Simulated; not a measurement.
# H-GaAs-H chair bilayer (AA) in a perpendicular field, part 2 of 4

Aim: how the H-GaAs-H chair bilayer (AA) screens a field along its normal, and what the field does to its bands. A positive field points along +c.

Plane-wave DFT, PBE-D3(BJ), built-in PAW (the session's first sound run).

So far. Step 2 (Relaxing the slab): The lattice constant a goes from 3.977 to 4.047 Å.

**3. Single point, field 0**

A sawtooth potential applies the field, turning back in the middle of the vacuum. With the dipole correction the typed value is the field outside the slab. The induced dipole is small, so the SCF threshold is tight.

The cell differs from the one that the last finished run ended in (c 50.967 → 26.744 Å).

The input, input.yaml:

```yaml
crystal:
  lattice:
    - [4.0470600555, 0.0, 0.0]
    - [-2.0235300277, 3.5048568187, 0.0]
    - [0.0, 0.0, 26.7442617614]
  atoms:
    - { symbol: H, position: [0.6666666667, 0.3333333333, 0.3365207864] }
    - { symbol: As, position: [0.6666666667, 0.3333333333, 0.3933302405] }
    - { symbol: Ga, position: [0.3333333333, 0.6666666667, 0.4228227518] }
    - { symbol: H, position: [0.3333333333, 0.6666666667, 0.4810498267] }
    - { symbol: H, position: [0.6666666667, 0.3333333333, 0.5190895302] }
    - { symbol: As, position: [0.6666666667, 0.3333333333, 0.5757659204] }
    - { symbol: Ga, position: [0.3333333333, 0.6666666667, 0.6051323182] }
    - { symbol: H, position: [0.3333333333, 0.6666666667, 0.6634792136] }
kpoints:
  mp_grid: { grid: [12, 12, 1] }
  band_path:
    path: [[0, 0, 0], [0.5, 0, 0], [0.33333333, 0.33333333, 0], [0, 0, 0]]
    npoints: 16
hamiltonian:
  xc: pbe
  dispersion: d3bj
scf:
  occupations: { method: fermi_dirac, width: 0.05 }
  convergence: { dr2_threshold: 1.0e-10 }
efield:
  axis: 3
  dipole_correction: true
  ramp_position: 0.97
  ramp_width: 0.06
  amplitude: 0
output:
  dos: { projected: true, e_range: [-6, 5] }
  bader: true
  write_potential: true
  write_density: true
  volumetric_format: npy
  elf: true
```

On the command line:

```console
$ dft run input.yaml --threads 4 --pin off --max-ram 6144MiB --backend cpu --events-out ev --progress --plain --runs-dir out
```

Numbers of over 12 decimals in the logs are rounded to 6 here.

What it wrote:

```text
[...]
Crystal: 8 atoms, lattice volume = 379.350 Å³
Basis set: ecut = 420 eV, 7421 PW (Γ)
Bands: 38, of which v1, the nominal top of the filled ones, is band 30 counted from 1 (29 counted from 0)
Symmetry: 6 space group operations
[...]
k-points: 19 of 144 (time reversal used)
[...]
SCF iter   1: F=—  HF=-17342.820808 eV  |F-HF|=—  |Δ(HF+E_count)|=         —  Δρ=1.59e-3  dr2=5.31e-2  ethr=1.77e-3  p=-0.105 e·Å  D=-5.00e-2 V/Å  ΔV_dip=1.34 eV  dr2_dipole=1.40e-2  V_vac-E_F(+/−)=5.27/3.93 eV  ⟨swp⟩=6.9  Hψ=3158  notcnv=0  defer=3
efield: sawtooth ramp at fractional position 0.9700 (set: `efield.ramp_position`, or a place that a band, a saddle search or an elastic batch's reference lends), width 0.0600; the density the first Hamiltonian is built on has a dipole p = -0.105 e·Å; the dipole correction subtracts the counter field D = -5.00e-2 V/Å, which shifts the + side's vacuum level by +1.34 eV against the − side's; the planar-averaged density in the ramp window peaks in size at 6.6e-6 e/Å³
[...]
SCF iter   2: F=—  HF=-17342.805849 eV  |F-HF|=—  |Δ(HF+E_count)|=   1.50e-2  Δρ=1.49e-3  dr2=1.82e-2  ethr=8.85e-5  p=-0.181 e·Å  D=-8.65e-2 V/Å  ΔV_dip=2.31 eV  dr2_dipole=1.63e-3  V_vac-E_F(+/−)=5.60/3.29 eV  ⟨swp⟩=3.0  Hψ=1182  notcnv=0  defer=48
[...]
SCF iter  11: F=-17342.803352 eV  HF=-17342.803352 eV  |F-HF|=5.46e-11  |Δ(HF+E_count)|=   1.05e-9  Δρ=9.40e-8  dr2=2.85e-11  ethr=1.00e-12  p=-0.180 e·Å  D=-8.58e-2 V/Å  ΔV_dip=2.29 eV  dr2_dipole=8.09e-13  V_vac-E_F(+/−)=5.53/3.23 eV  ⟨swp⟩=12.8  Hψ=2567  notcnv=0
SCF 1 converged in 11 iterations: F = -17342.803352 eV  dr2 = 2.85e-11
[...]
NSCF: frozen V_eff on 49 k-points
efield: sawtooth ramp at fractional position 0.9700 (kept from the solve that this one continues, or follows in the run), width 0.0600; the density the first Hamiltonian is built on has a dipole p = -0.180 e·Å; the dipole correction subtracts the counter field D = -8.58e-2 V/Å, which shifts the + side's vacuum level by +2.29 eV against the − side's; the planar-averaged density in the ramp window peaks in size at 2.1e-6 e/Å³
[...]
SCF converged after 11 iterations
Free energy (F): -17342.803352 eV
[...]
Internal energy: -17342.803342 eV  (E = F + TS)
E sigma→0 (E₀):  -17342.803347 eV
Entropy (-TS):   -0.000010 eV (-0.001 meV/atom)
Fermi energy:    -1.114109 eV
Dipole field:    D = -0.085781 V/Å  (p = -0.179833 e·Å, saw-weighted, corrected)
Work function:   Φ+ = 5.5292 eV   Φ− = 3.2350 eV
Levels:          The Fermi level and band energies are counted from a zero that moves with the ramp; work functions are not
[...]
--- Band table (eV; the first three rows and the last of 19) ---
  k-point 0: bands = [... 26 lower, -2.5488, -2.5488, -1.5186, -1.5186, -0.7560, 0.2787, 1.2336, 2.5026, ... 4 higher]
  k-point 1: bands = [... 26 lower, -3.0479, -2.6707, -2.1257, -1.6406, -0.1464, 0.8410, 1.2651, 2.3741, ... 4 higher]
  k-point 2: bands = [... 26 lower, -3.4441, -2.9651, -2.9471, -1.9351, 0.4770, 1.2684, 1.5531, 2.5233, ... 4 higher]
  k-point 18: bands = [... 26 lower, -5.3057, -4.4865, -4.4190, -3.2205, 1.6366, 1.9986, 2.6060, 3.3638, ... 4 higher]
--- Bader charges: 8 sites ---
  site symbol  charge [e]  shift [e]
     0      H     -0.2233     0.0075
     1     As     -0.2606     0.0070
     2     Ga      0.8005     0.0048
     3      H     -0.3187     0.0044
     4      H     -0.2266     0.0075
     5     As     -0.2525     0.0070
     6     Ga      0.8045     0.0045
     7      H     -0.3232     0.0041
  estimated error of the sums over rays = 4.0e-4 e
```

The job ended after 39 s (4 threads of Arm Neoverse V2, shared host; peak memory 0.93 GiB; 2.6 min of CPU time).

This step gave:

| Quantity | Value |
| --- | --- |
| dipole along the normal | -0.1798 e·Å |
| gap along the path | 0.7626 eV |
| smallest direct gap along the path | 0.7626 eV |
| step between the vacuum levels | 2.294 eV |
| ionisation energy, upper face | 5.934 eV |
| electron affinity, upper face | 5.171 eV |
| ionisation energy, lower face | 3.639 eV |
| gap, the smaller of path and mesh | 0.7626 eV |

Running mean over a fixed 2.5 Å (it still follows the layers) of the planar mean; the ramp of the sawtooth is left out. The electron's electrostatic potential energy less the Fermi level by z:

z (Å), electron's electrostatic potential energy less the Fermi level (eV) and a bar from the least value:
```
        4       3.24 ######################
        5       3.23 ######################
        6       3.23 ######################
        7       3.20 ######################
        8       2.69 #####################
        9       1.18 ################
       10      -2.06 #####
       11      -3.63 
       12      -1.66 ######
       13       1.71 #################
       14       1.48 #################
       15      -1.45 #######
       16      -2.45 ####
       17      -0.08 ############
       18       3.81 ########################
       19       5.13 #############################
       20       5.51 ##############################
       21       5.53 ##############################
       22       5.53 ##############################
       23       5.53 ##############################
```

The density of states has structure finer than the step of the table below, so its rows give means over 0.25 eV, whole bins alone (the curve runs from -6 to 2.35 eV). Peaks (eV: height): -5.260: 7.88, -4.370: 8.17, -4.240: 10.4, -4.150: 5.05, -3.330: 4.77, -2.330: 7.83, -2.110: 12.8.

Density of states against energy, zero at the Fermi level of the run, which the smearing sets inside the gap; means over each step:

| energy (eV) | density of states (states/eV a cell) |
| --- | --- |
| -5.75 | 0 |
| -5.50 | 0.156 |
| -5.25 | 3.64 |
| -5.00 | 1.19 |
| -4.75 | 0.733 |
| -4.50 | 0.928 |
| -4.25 | 5.92 |
| -4.00 | 2.09 |
| -3.75 | 2.15 |
| -3.50 | 1.97 |
| -3.25 | 3.76 |
| -3.00 | 3.39 |
| -2.75 | 3.51 |
| -2.50 | 3.39 |
| -2.25 | 4.62 |
| -2.00 | 4.74 |
| -1.75 | 2.75 |
| -1.50 | 1.49 |
| -1.25 | 0.873 |
| -1.00 | 0.702 |
| -0.75 | 0.564 |
| -0.50 | 0.332 |
| -0.25 | 0 |
| 0.00 | 0 |
| 0.25 | 2.8e-4 |
| 0.50 | 0.0318 |
| 0.75 | 0.0880 |
| 1.00 | 0.138 |
| 1.25 | 0.594 |
| 1.50 | 1.50 |
| 1.75 | 1.67 |
| 2.00 | 1.31 |

Projected DOS per atom over height of the atomic layer and energy from the Fermi level. Layers: H As Ga H H As Ga H from below.

Ten even steps from '_' (0.00 states/eV) to '@' (1.50 states/eV), each cell a mean:
```
..::::____....__
__--++__________
__::==__________
________________
________________
________________
________________
__________..____
__________--..__
__________==..__
__::______##--__
__--..____####++
__==::__..****++
__##==..__==::__
__++**==__--..__
__====::__..____
__==::..__::____
..==::..++@@::__
__::____________
::**::__________
::++..__________
________________
```
Columns: height of the atomic layer (Å) from 9 to 17.7 (not evenly spaced); rows upwards: energy from the Fermi level (eV) from -5.96 to 2.32.

The electronic bands at the labelled points (eV, zero at the Fermi level of the run, which the smearing sets inside the gap):

| point | band 27 | band 28 | band 29 | band 30 | band 31 | band 32 | band 33 | band 34 |
| --- | --- | --- | --- | --- | --- | --- | --- | --- |
| Γ | -1.43 | -1.43 | -0.40 | -0.40 | 0.36 | 1.39 | 2.35 | 3.62 |
| halfway | -2.75 | -2.19 | -2.17 | -1.16 | 1.53 | 2.52 | 2.73 | 3.91 |
| M | -3.41 | -2.73 | -2.33 | -1.70 | 1.21 | 2.10 | 2.73 | 3.48 |
| halfway | -3.79 | -3.23 | -2.74 | -2.08 | 2.43 | 2.83 | 3.47 | 3.79 |
| K | -4.19 | -3.37 | -3.30 | -2.11 | 2.75 | 3.11 | 3.72 | 4.48 |
| halfway | -2.99 | -2.64 | -2.24 | -1.69 | 2.46 | 2.75 | 3.60 | 3.76 |
| Γ | -1.43 | -1.43 | -0.40 | -0.40 | 0.36 | 1.39 | 2.35 | 3.62 |

Electrostatic potential energy in the ca plane at fractional y = 0.333, with atoms of H and As within 0.2 Å of it. With pseudopotentials it is smooth inside the atoms' cores, unlike the true potential.

Ten even steps from '0' (-20 eV) to '9' (4 eV), each cell a mean:
```
99999999999999999987545788999999865567899999
99999999999999988773010378999887611116899999
99999999999999984131596158998622228832799999
99999999999999971001899148898400159952799999
99999999999999985341485158998734317723799999
99999999999999998874111478999988621126899999
99999999999999999987656788999999876677899999
99999999999999999998887778899999988877889999
99999999999999999999887677899999998877789999
99999999999999999999887677899999998877789999
99999999999999999998877778899999988877899999
```
Columns run along c (16.0 Å, from fractional 0.11 to 0.71 of the cell; values clipped at the 3rd and 97th percentile), rows up along a (4.0 Å). Atoms in or near the plane, at fractional coordinates: H at (0.34, 0.67), As at (0.39, 0.67), H at (0.52, 0.67), As at (0.58, 0.67).

ELF in the ca plane at fractional y = 0.333, with atoms of H and As within 0.2 Å of it. It is the smooth field of the valence electrons, not physical close to the nuclei.

Ten even steps from '0' (0.00 × 1e-1) to '9' (9.99 × 1e-1), each cell a mean:
```
00000000000000001356544567752000023346776310
00000000000000025899986556663000488655566510
00000000000000147999997423563002899852246520
00000000000000148999997312453003999851235520
00000000000000137999997433563002899853356520
00000000000000014789875566763000377655676410
00000000000000001245433567652100012346776311
00000000000000000000012355432222000124543222
00000000000000000000000123222345100012322224
00000000000000000000000233222344100012322224
00000000000000000001112455432121000135654212
```
Columns run along c (16.0 Å, from fractional 0.07 to 0.66 of the cell), rows up along a (4.0 Å). Atoms in or near the plane, at fractional coordinates: H at (0.34, 0.67), As at (0.39, 0.67), H at (0.52, 0.67), As at (0.58, 0.67).

Valence density in the ca plane at fractional y = 0.333, with atoms of H and As within 0.2 Å of it. It is the smooth field of the valence electrons, not physical close to the nuclei.

Values in e/Å³, 6 rows by 16 columns, each cell a mean:
```
 0  0  0  0  0  0  0  1  0  0  0  0  1  0  0  0
 0  0  0  0  0  0  1 10  4  0  0  1 12  2  0  0
 0  0  0  0  0  0  1  6  3  0  0  1  7  2  0  0
 0  0  0  0  0  0  0  0  0  0  0  0  0  0  0  0
 0  0  0  0  0  0  0  0  0  0  0  0  0  0  0  0
 0  0  0  0  0  0  0  0  0  0  0  0  0  0  0  0
```
Columns run along c (16.0 Å, from fractional 0.11 to 0.71 of the cell), rows up along a (4.0 Å). Atoms in or near the plane, at fractional coordinates: H at (0.34, 0.67), As at (0.39, 0.67), H at (0.52, 0.67), As at (0.58, 0.67).

The gap is 0.76 eV, with the valence edge 5.93 eV and the conduction edge 5.17 eV under the upper vacuum level.

**4. Atoms held, field 0.1 V/Å**

Edit input.yaml of step 3 so:

```diff
@@ -30,6 +30,4 @@
   ramp_width: 0.06
-  amplitude: 0
+  amplitude: 0.1
 output:
-  dos: { projected: true, e_range: [-6, 5] }
-  bader: true
   write_potential: true
@@ -37,2 +35 @@
   volumetric_format: npy
-  elf: true
```

What it wrote:

```text
[...]
Crystal: 8 atoms, lattice volume = 379.350 Å³
Basis set: ecut = 420 eV, 7421 PW (Γ)
Bands: 38, of which v1, the nominal top of the filled ones, is band 30 counted from 1 (29 counted from 0)
Symmetry: 6 space group operations
[...]
k-points: 19 of 144 (time reversal used)
[...]
k-point 0: bands = [... 26 lower, -2.6153, -2.6153, -1.4627, -1.4627, -0.8198, 0.3223, 1.0241, 2.0347, ... 4 higher]
  k-point 1: bands = [... 26 lower, -3.0809, -2.7371, -2.0694, -1.5846, -0.2136, 0.8484, 1.1076, 2.0679, ... 4 higher]
  k-point 2: bands = [... 26 lower, -3.4271, -3.0313, -2.8832, -1.8789, 0.4059, 1.1226, 1.5793, 2.2364, ... 4 higher]
  k-point 18: bands = [... 26 lower, -5.2639, -4.5251, -4.3620, -3.1492, 1.5845, 1.9499, 2.5489, 3.3690, ... 4 higher]
[key lines of the parts left out:]
SCF converged after 13 iterations
Free energy (F): -17342.788294 eV
Fermi energy:    -1.118038 eV
Dipole field:    D = -0.057860 V/Å  (p = -0.121298 e·Å, saw-weighted, corrected)
```

Wall time 16 s (4 threads); peak memory 0.81 GiB.

The dipole is -0.121 e·Å, 0.0585 e·Å from its value without field, and the gap 0.643 eV.

**5. Atoms held, field -0.1 V/Å**

Edit input.yaml of step 4 so:

```diff
@@ -30,3 +30,3 @@
   ramp_width: 0.06
-  amplitude: 0.1
+  amplitude: -0.1
 output:
```

What it wrote:

```text
[...]
Crystal: 8 atoms, lattice volume = 379.350 Å³
Basis set: ecut = 420 eV, 7421 PW (Γ)
Bands: 38, of which v1, the nominal top of the filled ones, is band 30 counted from 1 (29 counted from 0)
Symmetry: 6 space group operations
[...]
k-points: 19 of 144 (time reversal used)
[...]
k-point 0: bands = [... 26 lower, -2.4825, -2.4825, -1.5759, -1.5759, -0.6935, 0.2313, 1.4192, 2.5683, ... 4 higher]
  k-point 1: bands = [... 26 lower, -3.0060, -2.6046, -2.1831, -1.6979, -0.0806, 0.8025, 1.4267, 2.4670, ... 4 higher]
  k-point 2: bands = [... 26 lower, -3.4555, -3.0114, -2.8993, -1.9927, 0.5455, 1.3488, 1.5689, 2.6197, ... 4 higher]
  k-point 18: bands = [... 26 lower, -5.3476, -4.4773, -4.4500, -3.2917, 1.6831, 2.0428, 2.6585, 3.3578, ... 4 higher]
[key lines of the parts left out:]
SCF converged after 13 iterations
Free energy (F): -17342.824257 eV
Fermi energy:    -1.111523 eV
Dipole field:    D = -0.113656 V/Å  (p = -0.238272 e·Å, saw-weighted, corrected)
```

Run time: 15 s. Hardware: 4 threads; peak memory 0.82 GiB; 60 s of CPU time.

The dipole is -0.238 e·Å, -0.0584 e·Å from its value without field, and the gap 0.882 eV.

**6. Atoms held, field 0.2 V/Å**

Edit input.yaml of step 5 so:

```diff
@@ -30,3 +30,3 @@
   ramp_width: 0.06
-  amplitude: -0.1
+  amplitude: 0.2
 output:
```

What it wrote:

```text
[...]
Crystal: 8 atoms, lattice volume = 379.350 Å³
Basis set: ecut = 420 eV, 7421 PW (Γ)
Bands: 38, of which v1, the nominal top of the filled ones, is band 30 counted from 1 (29 counted from 0)
Symmetry: 6 space group operations
[...]
k-points: 19 of 144 (time reversal used)
[...]
k-point 0: bands = [... 26 lower, -2.6818, -2.6818, -1.4087, -1.4087, -0.8845, 0.3561, 0.7769, 1.5330, ... 4 higher]
  k-point 1: bands = [... 26 lower, -3.1009, -2.8036, -2.0148, -1.5304, -0.2821, 0.7343, 1.0244, 1.5846, ... 4 higher]
  k-point 2: bands = [... 26 lower, -3.4053, -3.0975, -2.8203, -1.8245, 0.3311, 0.9337, 1.5998, 1.7799, ... 4 higher]
  k-point 18: bands = [... 26 lower, -5.2229, -4.5651, -4.3068, -3.0785, 1.5270, 1.8971, 2.4878, 3.3721, ... 4 higher]
[key lines of the parts left out:]
SCF converged after 13 iterations
Free energy (F): -17342.779098 eV
Fermi energy:    -1.123244 eV
Dipole field:    D = -0.029853 V/Å  (p = -0.062586 e·Å, saw-weighted, corrected)
```

Wall time 17 s (4 threads); peak memory 0.81 GiB.

The dipole is -0.0626 e·Å, 0.117 e·Å from its value without field, and the gap 0.524 eV.

**7. Atoms held, field -0.2 V/Å**

Edit input.yaml of step 6 so:

```diff
@@ -30,3 +30,3 @@
   ramp_width: 0.06
-  amplitude: 0.2
+  amplitude: -0.2
 output:
```

What it wrote:

```text
[...]
Crystal: 8 atoms, lattice volume = 379.350 Å³
Basis set: ecut = 420 eV, 7421 PW (Γ)
Bands: 38, of which v1, the nominal top of the filled ones, is band 30 counted from 1 (29 counted from 0)
Symmetry: 6 space group operations
[...]
k-points: 19 of 144 (time reversal used)
[...]
k-point 0: bands = [... 26 lower, -2.4168, -2.4168, -1.6343, -1.6343, -0.6328, 0.1819, 1.5869, 2.6290, ... 4 higher]
  k-point 1: bands = [... 26 lower, -2.9585, -2.5390, -2.2415, -1.7565, -0.0162, 0.7550, 1.5772, 2.5359, ... 4 higher]
  k-point 2: bands = [... 26 lower, -3.4612, -3.0754, -2.8340, -2.0514, 0.6119, 1.3452, 1.6508, 2.6806, ... 4 higher]
  k-point 18: bands = [... 26 lower, -5.3218, -4.5368, -4.4161, -3.3620, 1.7233, 2.0819, 2.7061, 3.3518, ... 4 higher]
[key lines of the parts left out:]
SCF converged after 13 iterations
Free energy (F): -17342.851003 eV
Fermi energy:    -1.110411 eV
Dipole field:    D = -0.141500 V/Å  (p = -0.296643 e·Å, saw-weighted, corrected)
```

Elapsed: 15 s, on 4 threads; peak memory 0.81 GiB.

The dipole is -0.297 e·Å, -0.117 e·Å from its value without field, and the gap 1.001 eV.

**8. Atoms held, field 0.35 V/Å**

Edit input.yaml of step 7 so:

```diff
@@ -30,4 +30,6 @@
   ramp_width: 0.06
-  amplitude: -0.2
+  amplitude: 0.35
 output:
+  dos: { projected: true, e_range: [-6, 5] }
+  bader: true
   write_potential: true
@@ -35 +37,2 @@
   volumetric_format: npy
+  elf: true
```

What it wrote:

```text
[...]
Crystal: 8 atoms, lattice volume = 379.350 Å³
Basis set: ecut = 420 eV, 7421 PW (Γ)
Bands: 38, of which v1, the nominal top of the filled ones, is band 30 counted from 1 (29 counted from 0)
Symmetry: 6 space group operations
[...]
k-points: 19 of 144 (time reversal used)
[...]
--- Bader charges: 8 sites ---
  site symbol  charge [e]  shift [e]
     0      H     -0.2435     0.0074
     1     As     -0.2599     0.0070
     2     Ga      0.7994     0.0049
     3      H     -0.3052     0.0044
     4      H     -0.2400     0.0075
     5     As     -0.2516     0.0070
     6     Ga      0.8032     0.0046
     7      H     -0.3025     0.0041
  estimated error of the sums over rays = 4.1e-4 e
[key lines of the parts left out:]
SCF converged after 12 iterations
Free energy (F): -17342.776355 eV
Fermi energy:    -1.133402 eV
Dipole field:    D = 0.012514 V/Å  (p = 0.026234 e·Å, saw-weighted, corrected)
```

It took 41 s on 4 threads; peak memory 0.91 GiB.

The dipole is 0.0262 e·Å, 0.206 e·Å from its value without field, and the gap 0.352 eV.

(Part 2 of 4 ends here.)

[Logs are printed without paths, hosts, clocks, repeated set-up lines and the standing remarks that a program may print on its own settings, such as how far it seeks lower states.]

[Hosts, paths, dates, database ids (printed as entryN), source tags and the programs' standing remarks are cut or masked in the printed files.]

[Maps of the electrostatic potential energy from the program leave out the sawtooth potential of an applied field or a dipole correction, so their vacuum need not be flat; planar profiles and work functions include it.]

[The density of states shown here was stored with 400 of the rows of the run's finer table, so its peaks can read low, often by over a quarter, or be missed, and its means over a window can be off by a tenth or more.]
